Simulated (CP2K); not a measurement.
# NEXAFS of thiophenol from linear-response TDDFT, part 2 of 2

Aim: the absorption lines of gas-phase thiophenol (C K edge), atom by atom, and how they depend on functional, basis and the core-level correction.

CP2K 2026.2; core excitations of thiophenol by linear-response TDDFT with core-valence separation.

So far. Step 2 (Geometry): The optimisation converged. Bond lengths (Å): S1–C2 1.771, C2–C3 1.405, C2–C7 1.404, C3–C4 1.396, C4–C5 1.398, C5–C6 1.398, C6–C7 1.397, S–H 1.350, C–H 1.089.

## (4) GW2X correction, C K edge

Level of this step: core excitations by linear-response TDDFT with core-valence separation, all-electron GAPW, PBEh(45%), GW2X correction of the core level (CP2K).

Changed: GW2X switched on. The orbitals of the earlier run with this functional and basis are copied in, so most of the SCF is skipped.

The input, run.inp:

```
&GLOBAL
  PROJECT mol
  RUN_TYPE ENERGY
  PRINT_LEVEL LOW
  PREFERRED_DIAG_LIBRARY SCALAPACK
&END GLOBAL
&FORCE_EVAL
  &DFT
    BASIS_SET_FILE_NAME EMSL_BASIS_SETS
    POTENTIAL_FILE_NAME POTENTIAL
    AUTO_BASIS RI_XAS MEDIUM
    CHARGE 0
    &MGRID
      CUTOFF 300
      REL_CUTOFF 50
      NGRIDS 5
    &END MGRID
    &QS
      METHOD GAPW
    &END QS
    &POISSON
      PERIODIC NONE
      PSOLVER WAVELET
    &END POISSON
    &SCF
      SCF_GUESS RESTART
      EPS_SCF 1.0E-07
      MAX_SCF 60
    &END SCF
    &XC
      &XC_FUNCTIONAL
        &HYB_GGA_XC_PBEH
          _BETA 0.45
        &END HYB_GGA_XC_PBEH
      &END XC_FUNCTIONAL
      &HF
        FRACTION 0.45
        &MEMORY
          MAX_MEMORY 6000
        &END MEMORY
      &END HF
    &END XC
    &XAS_TDP
      &DONOR_STATES
        DEFINE_EXCITED BY_INDEX
        ATOM_LIST 2 3 4 5
        STATE_TYPES 1s 1s 1s 1s
        N_SEARCH 11
        LOCALIZE
      &END DONOR_STATES
      TAMM_DANCOFF T
      N_EXCITED 30
      GRID C 150 200
      &KERNEL
        RI_REGION 3
        &XC_FUNCTIONAL
          &HYB_GGA_XC_PBEH
            _BETA 0.45
          &END HYB_GGA_XC_PBEH
        &END XC_FUNCTIONAL
        &EXACT_EXCHANGE
          FRACTION 0.45
        &END EXACT_EXCHANGE
      &END KERNEL
      &GW2X
      &END GW2X
    &END XAS_TDP
    &LOCALIZE
    &END LOCALIZE
  &END DFT
  &SUBSYS
    &CELL
      ABC 14 14 14
      PERIODIC NONE
    &END CELL
    &TOPOLOGY
      &CENTER_COORDINATES
      &END CENTER_COORDINATES
    &END TOPOLOGY
    &COORD
      S     2.793349   -0.401207   -0.506825
      C     1.064117   -0.173890   -0.200093
      C     0.213205   -1.267052   -0.436955
      C    -1.158775   -1.147770   -0.210516
      C    -1.702067    0.055692    0.248933
      C    -0.855406    1.143815    0.480152
      C     0.519788    1.035478    0.260403
      H     3.176630    0.841651   -0.145001
      H     0.626208   -2.209631   -0.797294
      H    -1.806553   -2.004624   -0.396844
      H    -2.773642    0.145622    0.422136
      H    -1.264726    2.089798    0.835447
      H     1.167873    1.892119    0.446458
    &END COORD
    &KIND S
      BASIS_SET aug-cc-pVDZ
      POTENTIAL ALL
    &END KIND
    &KIND C
      BASIS_SET aug-cc-pVDZ
      POTENTIAL ALL
    &END KIND
    &KIND H
      BASIS_SET aug-cc-pVDZ
      POTENTIAL ALL
    &END KIND
  &END SUBSYS
&END FORCE_EVAL
```

Run with:

```console
$ OMP_NUM_THREADS=2 cp2k.psmp -i run.inp -o run.out
```

Numbers of over 12 decimals in the logs are rounded to 6 here.

Output:

```text
 [... SCF ...]
 Total energy:                                              -630.102705
 [...]
  # Start of calculations for donor state of type 1s for atom   3 of kind C
    The following localized MO(s) have been associated with the donor state(s)
    based on the overlap with the components of a minimal STO basis:
                                             Spin   MO index     overlap(sum)
                                                1          6          0.97467
    The next best overlap for spin 1 is 0.00000 for MO with index    1
    Mulliken population analysis retricted to the associated MO(s) yields:
                                                  Spin  MO index     charge
                                                     1         6      0.973
    - GW2X correction for donor MO with spin  1 and MO index    6:
                             iteration                convergence (eV)
                                     1                       11.150186
                                     2                        2.308284
                                     3                        0.036886
                                     4                        0.000008
      Final GW2X shift for this donor MO (eV):   5.608652
    Calculations done:
    First singlet XAS excitation energy (eV):                287.093923
    Ionization potentials for XPS (GW2X):                    291.892866
  # Start of calculations for donor state of type 1s for atom   4 of kind C
    The following localized MO(s) have been associated with the donor state(s)
    based on the overlap with the components of a minimal STO basis:
                                             Spin   MO index     overlap(sum)
                                                1          5          0.97700
    The next best overlap for spin 1 is 0.00000 for MO with index    1
    Mulliken population analysis retricted to the associated MO(s) yields:
                                                  Spin  MO index     charge
                                                     1         5      0.975
    - GW2X correction for donor MO with spin  1 and MO index    5:
                             iteration                convergence (eV)
[...]
Final GW2X shift for this donor MO (eV):   5.746178
    Calculations done:
    First singlet XAS excitation energy (eV):                287.144554
    Ionization potentials for XPS (GW2X):                    292.043466
  # Computing the RI 3-center Exchange integrals for batch    2(/   2) of 2 atoms of kind: C
  # Start of calculations for donor state of type 1s for atom   2 of kind C
    The following localized MO(s) have been associated with the donor state(s)
    based on the overlap with the components of a minimal STO basis:
                                             Spin   MO index     overlap(sum)
                                                1          2          0.97616
    The next best overlap for spin 1 is 0.00000 for MO with index    1
    Mulliken population analysis retricted to the associated MO(s) yields:
                                                  Spin  MO index     charge
                                                     1         2      0.974
    - GW2X correction for donor MO with spin  1 and MO index    2:
                             iteration                convergence (eV)
[...]
Final GW2X shift for this donor MO (eV):   5.088727
    Calculations done:
    First singlet XAS excitation energy (eV):                287.437370
    Ionization potentials for XPS (GW2X):                    292.376079
  # Start of calculations for donor state of type 1s for atom   5 of kind C
    The following localized MO(s) have been associated with the donor state(s)
    based on the overlap with the components of a minimal STO basis:
                                             Spin   MO index     overlap(sum)
                                                1          7          0.97702
    The next best overlap for spin 1 is 0.00000 for MO with index    1
    Mulliken population analysis retricted to the associated MO(s) yields:
                                                  Spin  MO index     charge
                                                     1         7      0.975
    - GW2X correction for donor MO with spin  1 and MO index    7:
                             iteration                convergence (eV)
[...]
3                        0.036610
                                     4                        0.000008
      Final GW2X shift for this donor MO (eV):   5.704626
    Calculations done:
    First singlet XAS excitation energy (eV):                287.172897
    Ionization potentials for XPS (GW2X):                    291.854070
  !===========================================================================!
  !     End of TDDFPT driven X-rays absorption spectroscopy calculations      !
  !===========================================================================!
 ENERGY| Total FORCE_EVAL ( QS ) energy [hartree]           -628.241872
```

The job ended after 56 s (2 threads of Arm Neoverse V1, shared host; peak memory 2.9 GiB; 1.7 min of CPU time).

The closing ENERGY line (-628.242 Ha) differs from the SCF total energy (-630.103 Ha); it is printed after the GW2X step and isn't used here.

Against PBEh(45%) in aug-cc-pVDZ, the leading lines move by +5.09 eV (C2, to 287.44), +5.60 eV (C3, to 287.09), +5.74 eV (C4, to 287.14) and +5.70 eV (C5, to 287.17).

| atom | GW2X shift (eV) | core ionisation energy (eV) | leading line (eV) | term value (eV) |
| --- | --- | --- | --- | --- |
| C2 | 5.09 | 292.38 | 287.44 | 4.94 |
| C3 | 5.61 | 291.89 | 287.09 | 4.80 |
| C4 | 5.75 | 292.04 | 287.14 | 4.90 |
| C5 | 5.70 | 291.85 | 287.17 | 4.68 |

## (5) Another functional, C K edge

Changed: functional from PBEh(45%) to PBEh(60%).

The input, run.inp:

```
&GLOBAL
  PROJECT mol
  RUN_TYPE ENERGY
  PRINT_LEVEL LOW
  PREFERRED_DIAG_LIBRARY SCALAPACK
&END GLOBAL
&FORCE_EVAL
  &DFT
    BASIS_SET_FILE_NAME EMSL_BASIS_SETS
    POTENTIAL_FILE_NAME POTENTIAL
    AUTO_BASIS RI_XAS MEDIUM
    CHARGE 0
    &MGRID
      CUTOFF 300
      REL_CUTOFF 50
      NGRIDS 5
    &END MGRID
    &QS
      METHOD GAPW
    &END QS
    &POISSON
      PERIODIC NONE
      PSOLVER WAVELET
    &END POISSON
    &SCF
      SCF_GUESS ATOMIC
      EPS_SCF 1.0E-07
      MAX_SCF 60
    &END SCF
    &XC
      &XC_FUNCTIONAL
        &HYB_GGA_XC_PBEH
          _BETA 0.60
        &END HYB_GGA_XC_PBEH
      &END XC_FUNCTIONAL
      &HF
        FRACTION 0.6
        &MEMORY
          MAX_MEMORY 6000
        &END MEMORY
      &END HF
    &END XC
    &XAS_TDP
      &DONOR_STATES
        DEFINE_EXCITED BY_INDEX
        ATOM_LIST 2 3 4 5
        STATE_TYPES 1s 1s 1s 1s
        N_SEARCH 11
        LOCALIZE
      &END DONOR_STATES
      TAMM_DANCOFF T
      N_EXCITED 30
      GRID C 150 200
      &KERNEL
        RI_REGION 3
        &XC_FUNCTIONAL
          &HYB_GGA_XC_PBEH
            _BETA 0.60
          &END HYB_GGA_XC_PBEH
        &END XC_FUNCTIONAL
        &EXACT_EXCHANGE
          FRACTION 0.6
        &END EXACT_EXCHANGE
      &END KERNEL
    &END XAS_TDP
    &LOCALIZE
    &END LOCALIZE
  &END DFT
  &SUBSYS
    &CELL
      ABC 14 14 14
      PERIODIC NONE
    &END CELL
    &TOPOLOGY
      &CENTER_COORDINATES
      &END CENTER_COORDINATES
    &END TOPOLOGY
    &COORD
      S     2.793349   -0.401207   -0.506825
      C     1.064117   -0.173890   -0.200093
      C     0.213205   -1.267052   -0.436955
      C    -1.158775   -1.147770   -0.210516
      C    -1.702067    0.055692    0.248933
      C    -0.855406    1.143815    0.480152
      C     0.519788    1.035478    0.260403
      H     3.176630    0.841651   -0.145001
      H     0.626208   -2.209631   -0.797294
      H    -1.806553   -2.004624   -0.396844
      H    -2.773642    0.145622    0.422136
      H    -1.264726    2.089798    0.835447
      H     1.167873    1.892119    0.446458
    &END COORD
    &KIND S
      BASIS_SET aug-cc-pVDZ
      POTENTIAL ALL
    &END KIND
    &KIND C
      BASIS_SET aug-cc-pVDZ
      POTENTIAL ALL
    &END KIND
    &KIND H
      BASIS_SET aug-cc-pVDZ
      POTENTIAL ALL
    &END KIND
  &END SUBSYS
&END FORCE_EVAL
```

Output:

```text
 [... SCF ...]
 Total energy:                                              -630.144117
 [...]
  # Start of calculations for donor state of type 1s for atom   3 of kind C
    The following localized MO(s) have been associated with the donor state(s)
    based on the overlap with the components of a minimal STO basis:
                                             Spin   MO index     overlap(sum)
                                                1          6          0.97865
[...]
Mulliken population analysis retricted to the associated MO(s) yields:
                                                  Spin  MO index     charge
                                                     1         7      0.979
    Calculations done:
    First singlet XAS excitation energy (eV):                285.523688
  !===========================================================================!
  !     End of TDDFPT driven X-rays absorption spectroscopy calculations      !
  !===========================================================================!
 ENERGY| Total FORCE_EVAL ( QS ) energy [hartree]           -630.144117
```

Elapsed: 2.3 min, on 2 threads; peak memory 2.8 GiB.

Against PBEh(45%) in aug-cc-pVDZ, the leading lines move by +3.99 eV (C2, to 286.34), +4.08 eV (C3, to 285.57), +4.01 eV (C4, to 285.41) and +4.05 eV (C5, to 285.52); the strength of C2's goes from 0.0560 to 0.0648. The next line of C2 over the strength cut lies 2.33 eV higher, against 2.00.

## (6) Another basis, C K edge

Changed: basis from aug-cc-pVDZ to 6-31G*.

The input, run.inp:

```
&GLOBAL
  PROJECT mol
  RUN_TYPE ENERGY
  PRINT_LEVEL LOW
  PREFERRED_DIAG_LIBRARY SCALAPACK
&END GLOBAL
&FORCE_EVAL
  &DFT
    BASIS_SET_FILE_NAME EMSL_BASIS_SETS
    POTENTIAL_FILE_NAME POTENTIAL
    AUTO_BASIS RI_XAS MEDIUM
    CHARGE 0
    &MGRID
      CUTOFF 300
      REL_CUTOFF 50
      NGRIDS 5
    &END MGRID
    &QS
      METHOD GAPW
    &END QS
    &POISSON
      PERIODIC NONE
      PSOLVER WAVELET
    &END POISSON
    &SCF
      SCF_GUESS ATOMIC
      EPS_SCF 1.0E-07
      MAX_SCF 60
    &END SCF
    &XC
      &XC_FUNCTIONAL
        &HYB_GGA_XC_PBEH
          _BETA 0.45
        &END HYB_GGA_XC_PBEH
      &END XC_FUNCTIONAL
      &HF
        FRACTION 0.45
        &MEMORY
          MAX_MEMORY 6000
        &END MEMORY
      &END HF
    &END XC
    &XAS_TDP
      &DONOR_STATES
        DEFINE_EXCITED BY_INDEX
        ATOM_LIST 2 3 4 5
        STATE_TYPES 1s 1s 1s 1s
        N_SEARCH 11
        LOCALIZE
      &END DONOR_STATES
      TAMM_DANCOFF T
      N_EXCITED 30
      GRID C 150 200
      &KERNEL
        RI_REGION 3
        &XC_FUNCTIONAL
          &HYB_GGA_XC_PBEH
            _BETA 0.45
          &END HYB_GGA_XC_PBEH
        &END XC_FUNCTIONAL
        &EXACT_EXCHANGE
          FRACTION 0.45
        &END EXACT_EXCHANGE
      &END KERNEL
    &END XAS_TDP
    &LOCALIZE
    &END LOCALIZE
  &END DFT
  &SUBSYS
    &CELL
      ABC 14 14 14
      PERIODIC NONE
    &END CELL
    &TOPOLOGY
      &CENTER_COORDINATES
      &END CENTER_COORDINATES
    &END TOPOLOGY
    &COORD
      S     2.793349   -0.401207   -0.506825
      C     1.064117   -0.173890   -0.200093
      C     0.213205   -1.267052   -0.436955
      C    -1.158775   -1.147770   -0.210516
      C    -1.702067    0.055692    0.248933
      C    -0.855406    1.143815    0.480152
      C     0.519788    1.035478    0.260403
      H     3.176630    0.841651   -0.145001
      H     0.626208   -2.209631   -0.797294
      H    -1.806553   -2.004624   -0.396844
      H    -2.773642    0.145622    0.422136
      H    -1.264726    2.089798    0.835447
      H     1.167873    1.892119    0.446458
    &END COORD
    &KIND S
      BASIS_SET 6-31G*
      POTENTIAL ALL
    &END KIND
    &KIND C
      BASIS_SET 6-31G*
      POTENTIAL ALL
    &END KIND
    &KIND H
      BASIS_SET 6-31G*
      POTENTIAL ALL
    &END KIND
  &END SUBSYS
&END FORCE_EVAL
```

Output:

```text
 [... SCF ...]
 Total energy:                                              -630.044963
 [...]
  # Start of calculations for donor state of type 1s for atom   3 of kind C
    The following localized MO(s) have been associated with the donor state(s)
    based on the overlap with the components of a minimal STO basis:
                                             Spin   MO index     overlap(sum)
                                                1          5          0.99717
[...]
Mulliken population analysis retricted to the associated MO(s) yields:
                                                  Spin  MO index     charge
                                                     1         7      0.998
    Calculations done:
    First singlet XAS excitation energy (eV):                281.520848
  !===========================================================================!
  !     End of TDDFPT driven X-rays absorption spectroscopy calculations      !
  !===========================================================================!
 ENERGY| Total FORCE_EVAL ( QS ) energy [hartree]           -630.044963
```

Wall time 55 s (2 threads); peak memory 1.6 GiB; 87 s of CPU time.

Against PBEh(45%) in aug-cc-pVDZ, the leading lines move by +0.09 eV (C2, to 282.44), +0.08 eV (C3, to 281.57), +0.07 eV (C4, to 281.47) and +0.05 eV (C5, to 281.52). The next line of C2 over the strength cut lies 1.86 eV higher, against 2.00.

| atom | energy (eV) | states | strength, one atom |
| --- | --- | --- | --- |
| C2 (bonded to 2 C and S) | 282.44 | 1 | 0.0553 |
|  | 284.30 | 1 | 0.0350 |
|  | 286.44 | 1 | 0.0079 |
|  | 289.21 | 1 | 0.0081 |
| C3 (bonded to 2 C and H) | 281.57 | 1 | 0.0498 |
|  | 284.68 | 1 | 0.0108 |
|  | 286.23 | 1 | 0.0102 |
|  | 287.01 | 1 | 0.0083 |
| C4 (bonded to 2 C and H) | 281.47 | 1 | 0.0523 |
|  | 285.38 | 1 | 0.0136 |
|  | 286.10 | 1 | 0.0118 |
|  | 287.38 | 1 | 0.0101 |
| C5 (bonded to 2 C and H) | 281.52 | 1 | 0.0504 |
|  | 285.37 | 1 | 0.0142 |
|  | 286.04 | 1 | 0.0136 |
|  | 287.44 | 1 | 0.0020 |

## (7) The C K edge level by level

| level | exact exchange (%) | C2 (eV) | C3 (eV) | C4 (eV) | C5 (eV) |
| --- | --- | --- | --- | --- | --- |
| PBEh(45%) | 45 | 282.35 | 281.49 | 281.40 | 281.47 |
| PBEh(60%) | 60 | 286.34 | 285.57 | 285.41 | 285.52 |
| PBEh(45%) + GW2X | 45 | 287.44 | 287.09 | 287.14 | 287.17 |

Leading lines.

## (8) Summary of results

- C 1s ionisation energy, PBEh(45%) + GW2X: C2 292.38, C3 291.89, C4 292.04 and C5 291.85 eV
- C K edge, leading lines, PBEh(45%) + GW2X: C2 287.44 eV, C3 287.09 eV, C4 287.14 eV and C5 287.17 eV

At the C K edge the leading line of C2 moves from 282.4 eV (PBEh(45%)) to 286.3 eV (PBEh(60%)); with GW2X it lies at 287.4 eV (PBEh(45%)). At PBEh(45%) + GW2X the leading lines run from C3 (bonded to 2 C and H) to C2 (bonded to 2 C and S) over 0.35 eV. Lines are vertical, at one geometry, with no vibrational structure. GW2X ionisation energies and lines can be off by 1 to 2 eV either way, and a good line position may hide errors that cancel. Atoms with the same bonds but other surroundings in this conformer are left out. These values hold no scalar relativity, about 0.1 eV for C 1s. Rydberg lines, and the discretised continuum above threshold, depend on the basis and the box.

[Banner, clock and machine lines of the logs are left out without a mark of their own.]

[Logs are printed without paths, hosts, clocks, repeated set-up lines and the standing remarks that a program may print on its own settings, such as how far it seeks lower states.]

[Hosts, paths, dates, database ids (printed as entryN), source tags and the programs' standing remarks are cut or masked in the printed files.]
